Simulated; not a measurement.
Rows from a G0W0 calculation on PtS2 (1T monolayer) (G0W0 on PBE, plane waves, PAW; 6×6×1 mesh, 283 empty bands, screening to 55 eV), in eV. Spin-orbit coupling is left out.

| row | k | band | start | Σx | Σc at the solution | Vxc |
| --- | --- | --- | --- | --- | --- | --- |
| A | (0.000, 0.167, 0.000) | c1 | -4.280 | -16.236 | -2.640 | -19.678 |
| B | (0.000, 0.167, 0.000) | c2 | -3.443 | -16.377 | -3.070 | -20.330 |
| C | (0.000, 0.167, 0.000) | v1 | -6.370 | -23.165 | 2.829 | -20.106 |
| D | (0.167, 0.167, 0.000) | c2 | -4.137 | -16.592 | -2.903 | -20.345 |
| E | (0.167, 0.167, 0.000) | c1 | -4.252 | -15.392 | -2.824 | -19.020 |
| F | (0.167, 0.167, 0.000) | v1 | -6.363 | -20.769 | 2.399 | -18.147 |

Question: Work out each quasiparticle level and how far it moved.

The quasiparticle equation reads E = start + Σx + Σc(E) − Vxc.

| row | E (eV) | shift (eV) |
| --- | --- | --- |
| A | -3.479 | +0.801 |
| B | -2.560 | +0.883 |
| C | -6.601 | −0.231 |
| D | -3.287 | +0.849 |
| E | -3.447 | +0.805 |
| F | -6.586 | −0.223 |

The gap over the computed points goes from 2.08 eV to 3.11 eV.

Limits: not at the basis limit; coarse mesh for a sheet; no spin polarisation; d states lean on the start; no spin-orbit coupling.

Measured cost: 56 s on 4 threads of Arm Neoverse V1, shared host (G0W0, PBE, PtS2, 3 atoms, k-mesh 6×6×1, cutoff 420 eV, 283 empty bands, screening cutoff 55 eV, contour deformation).

[Runs of the session that timed out or met a known fault of the program may be left out.]

[Cells called generated may have been cut or substituted from an entry of the Crystallography Open Database or the Materials Project.]

[Hosts, paths, dates, database ids (printed as entryN), source tags and the programs' standing remarks are cut or masked in the printed files.]
